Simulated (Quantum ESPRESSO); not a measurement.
# 2H-MoSe2, 1 layer: a series in biaxial strain, part 3 of 6

Aim: how the results for 2H-MoSe2, 1 layer change with biaxial strain.

Quantum ESPRESSO 7.5; plane-wave DFT, PBE, GBRV ultrasoft pseudopotentials.

So far. Step 2 (Relaxing cell and ions of the reference):  The last row is no step: it is a fresh SCF in the final cell with a new plane-wave basis, +0 meV from the row before. Step 3 (Relaxing the ions, -4 %): The relaxation lowers the energy by 14 meV an atom.

## (5) Potential by pp.x, -4 %

plot_num = 11 writes the bare and Hartree potential, from which vacuum levels or, in a crystal, the mean potential are read.

File m0.pot.in:

```
&inputpp
  prefix = 'm0.scf'
  outdir = './out'
  filplot = 'm0.pot.dat'
  plot_num = 11
/
```

Launch:

```
OMP_NUM_THREADS=1 mpirun -n 4 pp.x -in m0.pot.in > m0.pot.out
```

The program printed:

```text
[banner, memory and clock lines left out]
Program POST-PROC v.7.5 starts

          URL

     ./out/m0.scf.save/

     IMPORTANT: XC functional enforced from input :
     Exchange-correlation= PBE
                           (   1   4   3   4   0   0   0)
     Any further DFT definition will be discarded
     Please, verify this is what you really want

     negative rho (up, down):  2.328E-03 0.000E+00

     Calling punch_plot, plot_num =  11
     Writing data to file  m0.pot.dat
     Message from routine chdens:
     namelist plot not found or invalid, exiting
```

It took 0.96 s on 4 MPI ranks of Arm Neoverse V1, shared host; peak memory 0.09 GiB.

Read from the output:

- slope of the potential above: 8.91e-5 eV/Å
- upper vacuum line continued to the top atoms, over the valence top: 5.144 eV
- slope of the potential below: -7.46e-5 eV/Å
- lower vacuum line continued to the bottom atoms, over the valence top: 5.144 eV
- vacuum level at the upper face over the valence top of the mesh: 5.145 eV
- vacuum level at the lower face over the valence top of the mesh: 5.145 eV

Electrostatic potential energy of an electron; zero at the highest filled level of the SCF mesh. The potential energy, planar mean by z:

z (Å), potential energy, planar mean (eV) and a bar from the least value:
```
        0        5.1 ##############################
        1        5.1 ##############################
        2        5.1 ##############################
        3        5.1 ##############################
        4        5.1 ##############################
        5        5.1 ##############################
        6        4.6 #############################
        7       -6.0 ##################
        8      -10.2 #############
        9      -21.9 
       10       -6.6 #################
       11      -17.6 #####
       12        2.3 ###########################
       13        5.0 ##############################
       14        5.1 ##############################
       15        5.1 ##############################
       16        5.1 ##############################
       17        5.1 ##############################
       18        5.1 ##############################
```

## (6) Bands along a path, -4 %

Bands along a path place the edges.

File m0.bands.in:

```
&control
  prefix = 'm0.bands'
  outdir = './out'
  pseudo_dir = './pseudo'
  calculation = 'bands'
/
&system
  ibrav = 0
  nat = 3
  ntyp = 2
  ecutwfc = 40
  ecutrho = 200
  occupations = 'smearing'
  smearing = 'fd'
  degauss = 0.002
  nbnd = 19
/
&electrons
  conv_thr = 1e-07
  mixing_beta = 0.4
  electron_maxstep = 120
  mixing_mode = 'plain'
/
ATOMIC_SPECIES
  Se  78.9710  se_pbe_v1.uspp.F.UPF
  Mo  95.9500  mo_pbe_v1.uspp.F.UPF
CELL_PARAMETERS angstrom
  3.18560168544000 0.00000000000000 0.00000000000000
  -1.59280084224000 2.75881198560000 0.00000000000000
  0.00000000000000 0.00000000000000 18.53106367400000
ATOMIC_POSITIONS crystal
  Se  0.333333333300 0.666666666700 0.407298071600
  Mo  0.000000000000 0.000000000000 0.500000000000
  Se  0.333333333300 0.666666666700 0.592701928400
K_POINTS crystal_b
4
  0.0000000000 0.0000000000 0.0000000000 12
  0.5000000000 0.0000000000 0.0000000000 12
  0.3333333333 0.3333333333 0.0000000000 12
  0.0000000000 0.0000000000 0.0000000000 1
```

Launch:

```
cp -r out/m0.scf.save out/m0.bands.save
cp out/m0.scf.xml out/m0.bands.xml
OMP_NUM_THREADS=1 mpirun -n 4 pw.x -nk 4 -in m0.bands.in > m0.bands.out
```

The program printed:

```text
[banner, memory and clock lines left out]
Program PWSCF v.7.5 starts

          URL

     Atomic positions and unit cell read from directory:
     ./out/m0.bands.save/

     Message from routine setup:
     using ibrav=0 with symmetry is DISCOURAGED, use correct ibrav instead

     G-vector sticks info

     bravais-lattice index     =            0
     lattice parameter (alat)  =       6.0199  a.u.
     unit-cell volume          =    1099.0325 (a.u.)^3
     number of atoms/cell      =            3
     number of atomic types    =            2
     number of electrons       =        26.00
     number of Kohn-Sham states=           19
     kinetic-energy cutoff     =      40.0000  Ry
     charge density cutoff     =     200.0000  Ry
     Exchange-correlation= SLA  PW   PBE  PBE
                           (   1   4   3   4   0   0   0)

     celldm(1)=   6.019915  celldm(2)=   0.000000  celldm(3)=   0.000000
     celldm(4)=   0.000000  celldm(5)=   0.000000  celldm(6)=   0.000000

     crystal axes: (cart. coord. in units of alat)
               a(1) = (   1.000000   0.000000   0.000000 )
               a(2) = (  -0.500000   0.866025   0.000000 )
               a(3) = (   0.000000   0.000000   5.817131 )

     reciprocal axes: (cart. coord. in units 2 pi/alat)
               b(1) = (  1.000000  0.577350 -0.000000 )
               b(2) = (  0.000000  1.154701  0.000000 )
               b(3) = (  0.000000 -0.000000  0.171906 )

     PseudoPot. # 1 for Se read from file:
     ./pseudo/se_pbe_v1.uspp.F.UPF
     Pseudo is Ultrasoft + core correction, Zval =  6.0
     Generated by new atomic code, or converted to UPF format
     Using radial grid of  877 points,  6 beta functions with:
                l(1) =   0
                l(2) =   0
                l(3) =   1
                l(4) =   1
                l(5) =   2
                l(6) =   2
     Q(r) pseudized with  8 coefficients,  rinner =    1.300   1.300   1.300
                                                       1.300   1.300

     PseudoPot. # 2 for Mo read from file:
     ./pseudo/mo_pbe_v1.uspp.F.UPF
     Pseudo is Ultrasoft + core correction, Zval = 14.0
     Generated by new atomic code, or converted to UPF format
     Using radial grid of  889 points,  6 beta functions with:
                l(1) =   0
                l(2) =   0
                l(3) =   1
                l(4) =   1
                l(5) =   2
                l(6) =   2
     Q(r) pseudized with  6 coefficients,  rinner =    1.000   1.000   1.000
                                                       1.000   1.000

     atomic species   valence    mass     pseudopotential
     Se                6.00    78.97100     Se( 1.00)
     Mo               14.00    95.95000     Mo( 1.00)

     12 Sym. Ops. (no inversion) found

   Cartesian axes

     site n.     atom                  positions (alat units)
         1        Se     tau(   1) = (   0.0000000   0.5773503   2.3693064  )
         2        Mo     tau(   2) = (   0.0000000   0.0000000   2.9085657  )
         3        Se     tau(   3) = (   0.0000000   0.5773503   3.4478250  )

     number of k points=    37  Fermi-Dirac smearing, width (Ry)=  0.0020
                       cart. coord. in units 2pi/alat
        k(    1) = (   0.0000000   0.0000000   0.0000000), wk =   0.0540541
        k(    2) = (   0.0416667   0.0240563   0.0000000), wk =   0.0540541
        k(    3) = (   0.0833333   0.0481125   0.0000000), wk =   0.0540541
        k(    4) = (   0.1250000   0.0721688   0.0000000), wk =   0.0540541
        k(    5) = (   0.1666667   0.0962250   0.0000000), wk =   0.0540541
        k(    6) = (   0.2083333   0.1202813   0.0000000), wk =   0.0540541
        k(    7) = (   0.2500000   0.1443376   0.0000000), wk =   0.0540541
        k(    8) = (   0.2916667   0.1683938   0.0000000), wk =   0.0540541
        k(    9) = (   0.3333333   0.1924501   0.0000000), wk =   0.0540541
        k(   10) = (   0.3750000   0.2165064   0.0000000), wk =   0.0540541
        k(   11) = (   0.4166667   0.2405626   0.0000000), wk =   0.0540541
        k(   12) = (   0.4583333   0.2646189   0.0000000), wk =   0.0540541
        k(   13) = (   0.5000000   0.2886751   0.0000000), wk =   0.0540541
        k(   14) = (   0.4861111   0.3127314   0.0000000), wk =   0.0540541
        k(   15) = (   0.4722222   0.3367877   0.0000000), wk =   0.0540541
        k(   16) = (   0.4583333   0.3608439   0.0000000), wk =   0.0540541
        k(   17) = (   0.4444444   0.3849002   0.0000000), wk =   0.0540541
        k(   18) = (   0.4305556   0.4089564   0.0000000), wk =   0.0540541
        k(   19) = (   0.4166667   0.4330127   0.0000000), wk =   0.0540541
        k(   20) = (   0.4027778   0.4570690   0.0000000), wk =   0.0540541
        k(   21) = (   0.3888889   0.4811252   0.0000000), wk =   0.0540541
        k(   22) = (   0.3750000   0.5051815   0.0000000), wk =   0.0540541
        k(   23) = (   0.3611111   0.5292377   0.0000000), wk =   0.0540541
        k(   24) = (   0.3472222   0.5532940   0.0000000), wk =   0.0540541
        k(   25) = (   0.3333333   0.5773503   0.0000000), wk =   0.0540541
        k(   26) = (   0.3055556   0.5292377   0.0000000), wk =   0.0540541
        k(   27) = (   0.2777778   0.4811252   0.0000000), wk =   0.0540541
        k(   28) = (   0.2500000   0.4330127   0.0000000), wk =   0.0540541
        k(   29) = (   0.2222222   0.3849002   0.0000000), wk =   0.0540541
        k(   30) = (   0.1944444   0.3367877   0.0000000), wk =   0.0540541
        k(   31) = (   0.1666667   0.2886751   0.0000000), wk =   0.0540541
        k(   32) = (   0.1388889   0.2405626   0.0000000), wk =   0.0540541
        k(   33) = (   0.1111111   0.1924501   0.0000000), wk =   0.0540541
        k(   34) = (   0.0833333   0.1443376   0.0000000), wk =   0.0540541
        k(   35) = (   0.0555556   0.0962250   0.0000000), wk =   0.0540541
        k(   36) = (   0.0277778   0.0481125   0.0000000), wk =   0.0540541
        k(   37) = (   0.0000000   0.0000000   0.0000000), wk =   0.0540541

     Dense  grid:    52579 G-vectors     FFT dimensions: (  27,  27, 160)

     Smooth grid:    37461 G-vectors     FFT dimensions: (  25,  25, 144)

     The potential is recalculated from file :
     ./out/m0.bands.save/charge-density

     negative rho (up, down):  2.328E-03 0.000E+00
     Starting wfcs are   21 randomized atomic wfcs

     Band Structure Calculation
     Davidson diagonalization with overlap

     ethr =  3.85E-10,  avg # of iterations = 59.6

     End of band structure calculation

          k = 0.0000 0.0000 0.0000 (  4619 PWs)   bands (ev):

   -60.1938 -34.4151 -34.1041 -34.1041 -14.0054 -13.0642  -5.1401  -1.7660
[...]
4.0534   5.0971   5.4818

          k = 0.1667 0.0962 0.0000 (  4673 PWs)   bands (ev):

   -60.1846 -34.3960 -34.1960 -34.1251 -13.5807 -12.8093  -4.6440  -2.3880
    -2.2640  -0.8870  -0.8492  -0.5004  -0.2164   2.5797   3.0873   3.3892
     4.2082   5.3309   5.7248

          k = 0.2083 0.1203 0.0000 (  4675 PWs)   bands (ev):

   -60.1802 -34.3868 -34.2397 -34.1352 -13.3576 -12.6759  -4.4284  -2.6822
    -2.6732  -1.0862  -0.7453  -0.6816  -0.3175   2.3248   3.1083   3.1883
     4.3535   5.6235   6.0281

          k = 0.2500 0.1443 0.0000 (  4670 PWs)   bands (ev):

   -60.1754 -34.3769 -34.2864 -34.1460 -13.1015 -12.5237  -4.2601  -3.0586
    -3.0227  -1.3171  -1.0096  -0.4621  -0.4582   2.2303   3.0144   3.2444
     4.4759   5.9725   6.3847

          k = 0.2917 0.1684 0.0000 (  4686 PWs)   bands (ev):

   -60.1707 -34.3670 -34.3327 -34.1568 -12.8240 -12.3604  -4.2655  -3.3968
    -3.3095  -1.5290  -1.2425  -0.5785  -0.2481   2.2765   2.8869   3.4476
     4.5702   6.3715   6.7814

          k = 0.3333 0.1925 0.0000 (  4702 PWs)   bands (ev):

   -60.1663 -34.3756 -34.3577 -34.1669 -12.5411 -12.1965  -4.5160  -3.7762
    -3.3664  -1.7124  -1.4223  -0.6150  -0.0604   2.4203   2.8175   3.6719
     4.6374   6.8052   7.1893

          k = 0.3750 0.2165 0.0000 (  4700 PWs)   bands (ev):

   -60.1624 -34.4122 -34.3497 -34.1755 -12.2739 -12.0449  -4.8629  -4.1236
    -3.3618  -1.8609  -1.5491  -0.5488   0.0850   2.6198   2.8047   3.8784
     4.6816   7.2096   7.4227

          k = 0.4167 0.2406 0.0000 (  4702 PWs)   bands (ev):

   -60.1595 -34.4401 -34.3436 -34.1820 -12.0492 -11.9205  -5.1777  -4.4025
    -3.3697  -1.9698  -1.6310  -0.4203   0.1823   2.8306   2.8353   4.0378
     4.7083   6.7996   7.6721

          k = 0.4583 0.2646 0.0000 (  4694 PWs)   bands (ev):

   -60.1577 -34.4576 -34.3398 -34.1862 -11.8971 -11.8381  -5.3933  -4.5832
    -3.3857  -2.0363  -1.6764  -0.3011   0.2356   2.8652   3.0147   4.1348
     4.7222   6.3823   7.8802

          k = 0.5000 0.2887 0.0000 (  4696 PWs)   bands (ev):

   -60.1570 -34.4636 -34.3385 -34.1876 -11.8429 -11.8092  -5.4700  -4.6458
    -3.3933  -2.0586  -1.6909  -0.2534   0.2523   2.8806   3.0880   4.1668
     4.7265   6.2238   7.9428

          k = 0.4861 0.3127 0.0000 (  4698 PWs)   bands (ev):

   -60.1570 -34.4627 -34.3383 -34.1893 -11.8384 -11.8060  -5.4586  -4.6448
    -3.3879  -2.0845  -1.6809  -0.3195   0.2656   2.8712   3.1078   4.1882
     4.6625   6.2324   8.0314

          k = 0.4722 0.3368 0.0000 (  4710 PWs)   bands (ev):

   -60.1568 -34.4602 -34.3379 -34.1945 -11.8252 -11.7963  -5.4246  -4.6420
    -3.3721  -2.1522  -1.6594  -0.4963   0.2909   2.8496   3.1584   4.2503
     4.4920   6.2578   8.2667

          k = 0.4583 0.3608 0.0000 (  4710 PWs)   bands (ev):

   -60.1564 -34.4559 -34.3372 -34.2029 -11.8036 -11.7806  -5.3684  -4.6386
    -3.3472  -2.2441  -1.6394  -0.7504   0.3132   2.8234   3.2262   4.2542
     4.3527   6.2991   8.4797

          k = 0.4444 0.3849 0.0000 (  4704 PWs)   bands (ev):

   -60.1560 -34.4501 -34.3363 -34.2143 -11.7747 -11.7597  -5.2907  -4.6364
    -3.3156  -2.3461  -1.6284  -1.0565   0.3313   2.7942   3.3028   3.9989
     4.4771   6.3561   8.6841

          k = 0.4306 0.4090 0.0000 (  4720 PWs)   bands (ev):

   -60.1555 -34.4428 -34.3352 -34.2282 -11.7398 -11.7345  -5.1925  -4.6376
    -3.2807  -2.4468  -1.6297  -1.3940   0.3496   2.7607   3.3838   3.7450
     4.6220   6.4290   8.7808

          k = 0.4167 0.4330 0.0000 (  4736 PWs)   bands (ev):

   -60.1549 -34.4340 -34.3340 -34.2442 -11.7064 -11.7005  -5.0751  -4.6445
    -3.2475  -2.5369  -1.7439  -1.6442   0.3729   2.7212   3.4665   3.5115
     4.7754   6.5181   8.8782

          k = 0.4028 0.4571 0.0000 (  4732 PWs)   bands (ev):

   -60.1543 -34.4240 -34.3328 -34.2616 -11.6769 -11.6589  -4.9404  -4.6585
    -3.2240  -2.6092  -2.0870  -1.6714   0.4043   2.6748   3.3088   3.5491
     4.9265   6.6240   8.9512

          k = 0.3889 0.4811 0.0000 (  4742 PWs)   bands (ev):

   -60.1537 -34.4129 -34.3316 -34.2799 -11.6480 -11.6176  -4.7908  -4.6796
    -3.2254  -2.6592  -2.3982  -1.7091   0.4445   2.6230   3.1431   3.6294
     5.0653   6.7463   8.5994

          k = 0.3750 0.5052 0.0000 (  4738 PWs)   bands (ev):

   -60.1532 -34.4009 -34.3305 -34.2982 -11.6216 -11.5795  -4.7056  -4.6307
    -3.2816  -2.6862  -2.6375  -1.7535   0.4908   2.5696   3.0172   3.7036
     5.1829   6.8846   8.2372

          k = 0.3611 0.5292 0.0000 (  4744 PWs)   bands (ev):

   -60.1528 -34.3887 -34.3297 -34.3155 -11.6001 -11.5478  -4.7319  -4.4683
    -3.4155  -2.7680  -2.6940  -1.7980   0.5365   2.5216   2.9311   3.7662
     5.2717   7.0375   7.9047

          k = 0.3472 0.5533 0.0000 (  4750 PWs)   bands (ev):

   -60.1525 -34.3777 -34.3300 -34.3291 -11.5857 -11.5262  -4.7525  -4.3259
    -3.5759  -2.8144  -2.6906  -1.8331   0.5719   2.4876   2.8824   3.8098
     5.3266   7.2026   7.6221

          k = 0.3333 0.5774 0.0000 (  4752 PWs)   bands (ev):

   -60.1524 -34.3723 -34.3365 -34.3289 -11.5805 -11.5182  -4.7608  -4.2615
    -3.6535  -2.8236  -2.6870  -1.8474   0.5858   2.4753   2.8673   3.8261
     5.3449   7.3390   7.4440

          k = 0.3056 0.5292 0.0000 (  4744 PWs)   bands (ev):

   -60.1529 -34.3856 -34.3299 -34.3177 -11.6045 -11.5564  -4.7165  -4.4279
    -3.4116  -2.8052  -2.7143  -1.7770   0.5238   2.5154   2.9156   3.7554
     5.2769   7.1654   7.7982

          k = 0.2778 0.4811 0.0000 (  4732 PWs)   bands (ev):

   -60.1544 -34.3976 -34.3330 -34.2875 -11.6814 -11.6808  -4.5884  -4.5629
    -3.0644  -2.7837  -2.7123  -1.5784   0.3673   2.5501   3.0226   3.5813
     5.1052   7.2506   8.2176

          k = 0.2500 0.4330 0.0000 (  4714 PWs)   bands (ev):

   -60.1570 -34.3970 -34.3385 -34.2564 -11.8945 -11.8080  -4.5941  -4.2866
    -2.9800  -2.8420  -2.3600  -1.3083   0.1983   2.4361   3.1248   3.4078
     4.8998   7.5541   8.2152

          k = 0.2222 0.3849 0.0000 (  4696 PWs)   bands (ev):

   -60.1608 -34.3821 -34.3463 -34.2264 -12.1780 -11.9753  -4.4541  -3.8981
    -3.0577  -2.8435  -1.9076  -1.0192   0.0803   2.2012   3.1590   3.2503
     4.7338   7.5102   7.8704

          k = 0.1944 0.3368 0.0000 (  4680 PWs)   bands (ev):

   -60.1655 -34.3561 -34.3536 -34.1987 -12.5029 -12.1670  -4.2368  -3.4393
    -3.1805  -2.7467  -1.4721  -0.7490   0.0033   2.0093   3.0841   3.1019
     4.6358   6.9242   7.3139

          k = 0.1667 0.2887 0.0000 (  4682 PWs)   bands (ev):

   -60.1709 -34.3673 -34.3141 -34.1739 -12.8389 -12.3660  -4.1144  -3.1843
    -3.0217  -2.4659  -1.0927  -0.5255  -0.1013   1.9840   2.9654   2.9983
     4.5662   6.3791   6.7896

          k = 0.1389 0.2406 0.0000 (  4676 PWs)   bands (ev):

   -60.1765 -34.3790 -34.2676 -34.1527 -13.1601 -12.5574  -4.2460  -2.9090
    -2.7307  -1.9625  -0.8392  -0.3650  -0.2253   2.1294   2.9225   2.9863
     4.4688   5.9065   6.3189

          k = 0.1111 0.1925 0.0000 (  4680 PWs)   bands (ev):

   -60.1819 -34.3904 -34.2189 -34.1352 -13.4467 -12.7288  -4.4993  -2.4863
    -2.4779  -1.3956  -0.8389  -0.2707  -0.2342   2.3984   2.9379   3.1761
     4.3212   5.5131   5.9153

          k = 0.0833 0.1443 0.0000 (  4650 PWs)   bands (ev):

   -60.1868 -34.4005 -34.1735 -34.1215 -13.6835 -12.8709  -4.7546  -2.2271
    -2.0461  -0.9999  -0.8929  -0.2329  -0.1814   2.7903   3.0847   3.4513
     4.1379   5.2014   5.5902

          k = 0.0556 0.0962 0.0000 (  4658 PWs)   bands (ev):

   -60.1905 -34.4084 -34.1366 -34.1119 -13.8600 -12.9769  -4.9615  -1.9974
    -1.6632  -1.1608  -0.5277  -0.2331  -0.1638   3.2715   3.3530   3.7061
     3.9561   4.9701   5.3522

          k = 0.0278 0.0481 0.0000 (  4627 PWs)   bands (ev):

   -60.1929 -34.4134 -34.1125 -34.1061 -13.9687 -13.0422  -5.0944  -1.8290
    -1.3999  -1.2683  -0.3215  -0.2485  -0.1693   3.6413   3.7254   3.8214
     3.8765   4.8149   5.2057

          k = 0.0000 0.0000 0.0000 (  4619 PWs)   bands (ev):

   -60.1938 -34.4151 -34.1041 -34.1041 -14.0054 -13.0642  -5.1401  -1.7660
    -1.3055  -1.3055  -0.2571  -0.2571  -0.1740   3.7716   3.7716   3.9354
     3.9354   4.7498   5.1554

     XML data file, pseudopotentials, collected wavefunctions

                                        0.00s GPU  (     600 calls)
```

Wall time 24 s (4 MPI ranks); peak memory 0.28 GiB.

Read from the output:

```
valence top, on the run's zero : 0.5858 eV
```

Band numbers count within the set of bands kept for display. The electronic bands at the labelled points (eV, zero at the highest filled level of the SCF mesh; v1 is the highest filled band, c1 the lowest empty one):

| point | v4 | v3 | v2 | v1 | c1 | c2 | c3 | c4 |
| --- | --- | --- | --- | --- | --- | --- | --- | --- |
| Γ | -1.89 | -0.84 | -0.84 | -0.76 | 3.19 | 3.19 | 3.35 | 3.35 |
| halfway | -1.90 | -1.60 | -1.05 | -1.04 | 1.64 | 2.43 | 2.66 | 3.89 |
| M | -2.64 | -2.28 | -0.84 | -0.33 | 2.29 | 2.50 | 3.58 | 4.14 |
| halfway | -3.12 | -2.33 | -2.23 | -0.21 | 2.14 | 2.88 | 2.93 | 4.19 |
| K | -3.41 | -3.27 | -2.43 | 0.00 | 1.89 | 2.28 | 3.24 | 4.76 |
| halfway | -3.05 | -1.68 | -1.11 | -0.69 | 1.40 | 2.38 | 2.41 | 3.98 |
| Γ | -1.89 | -0.84 | -0.84 | -0.76 | 3.19 | 3.19 | 3.35 | 3.35 |

Along this path the valence top lies at K and the conduction bottom between K and Γ.

(Part 3 of 6 ends here.)

[Logs are printed without paths, hosts, clocks, repeated set-up lines and the standing remarks that a program may print on its own settings, such as how far it seeks lower states.]

[Hosts, paths, dates, database ids (printed as entryN), source tags and the programs' standing remarks are cut or masked in the printed files.]

[Maps of the electrostatic potential energy from the unnamed code leave out the sawtooth potential of an applied field or a dipole correction, so their vacuum need not be flat; planar profiles and work functions include it.]
